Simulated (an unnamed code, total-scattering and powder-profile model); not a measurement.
# Cell from a noisy scan: HAuS2

Simulated profile: kinematic lines, pseudo-Voigt shape with a Gaussian part from the instrument and a Lorentzian part 0.9λ/(D cos θ) + 4ε tan θ from the sample; no absorption or asymmetry.

Set-up: Cu Kα1+Kα2 X-rays, λ = 1.5406 Å (Kα1); 10° to 60° in steps of 0.013°; instrument width H² = U tan²θ + V tan θ + W with U = 0.00363, V = -0.00457, W = 0.00364 deg²; strongest peak 100000 counts, Poisson noise, background 1 % of it at low angle. The phase is pure HAuS2. The structure is made up (other elements in a known structure type) and was relaxed with DFT (PBE) in that symmetry; it need not be stable. Peaks picked from the smoothed scan:

```
2θ (°)  height  FWHM (°)
17.152    96.0     0.087
18.778   100.0     0.091
24.088    68.9     0.107
26.850    31.9     0.136
31.449    24.4     0.126
32.591    48.5     0.131
32.663    27.5     0.021
34.688     6.1     0.139
37.794     7.9     0.073
37.887     4.6     0.031
38.074     6.5     0.032
38.195    26.0     0.089
38.289    13.4     0.030
40.185    11.6     0.088
40.286     6.4     0.034
40.772     7.8     0.082
40.873     4.2     0.035
41.589     6.7     0.086
41.693     3.7     0.037
43.502    33.8     0.185
43.804     5.2     0.058
45.254    16.4     0.086
45.370     9.0     0.042
49.323     6.3     0.086
49.449     3.3     0.051
50.218     6.6     0.088
50.349     3.5     0.050
51.520     6.1     0.087
51.655     3.2     0.050
53.123     3.4     0.092
53.261     1.9     0.050
54.702     6.5     0.047
54.804     6.9     0.094
55.027     9.8     0.114
55.176     5.7     0.055
55.315     7.1     0.058
55.449     7.6     0.070
56.278     5.0     0.092
56.428     2.7     0.058
57.642     7.4     0.093
57.797     4.0     0.058
58.575     1.3     0.074
58.993     4.1     0.209
59.451     6.5     0.091
59.610     3.5     0.061
59.848     3.7     0.078
```

Picked widths are read at half the prominence, so those of peaks with close neighbours or at the end of the range are artefacts. Some picked peaks are Kα2 partners.

**Task.** Index the well-separated peaks and refine the cell.

On monoclinic axes (1/d² = h²a*² + k²b*² + l²c*² + 2hl a*c* cos β*) the peaks free of neighbours at other d are 17.152° = 001, 18.778° = 200, 24.088° = 2 0 -1, 31.449° = 1 1 -1, 32.591° = 111, 34.688° = 002, 37.794° = 2 0 -2, 40.185° = 4 0 -1, 40.772° = 3 1 -1, 41.589° = 202, 45.254° = 112, 49.323° = 4 0 -2, 50.218° = 3 1 -2, 51.520° = 020, 53.123° = 003, 56.278° = 5 1 -1, 57.642° = 2 2 -1, 58.575° = 600. Least squares on the picked positions gives a = 9.5038 Å, b = 3.5449 Å, c = 5.1986 Å, β = 96.24°, r.m.s. 0.0027° in 2θ. The other picked peaks are weak, overlap or lie at the end of the range, and are left out of the fit. Where Kα1 and Kα2 aren't resolved the maximum lies above the Kα1 position, which biases the cell low.

The simulation used a = 9.5037 Å, b = 3.5450 Å, c = 5.1988 Å, β = 96.24° in C2/m, with microstrain 0.0005; 36 lines above 0.2 % of the strongest lie in the range and 46 maxima were picked. The fitted edges miss the true ones by up to 0.0002 Å.

All indices obey h+k=2n, so the lattice is C-centred (C). The space group sets no further condition on zones or rows. Absences alone leave C2, Cm and C2/m; intensities must choose among them.

Cost of the run (unnamed code, cell relaxation, PBE, HAuS2, 4 atoms, k-mesh 8×8×5, cutoff 420 eV): 20 s of wall time on 4 threads of Intel Xeon Platinum 8559C (Emerald Rapids), shared host.

[Logs are printed without paths, hosts, clocks, repeated set-up lines and the standing remarks that a program may print on its own settings, such as how far it seeks lower states.]

[A formula made up here can match a known compound.]
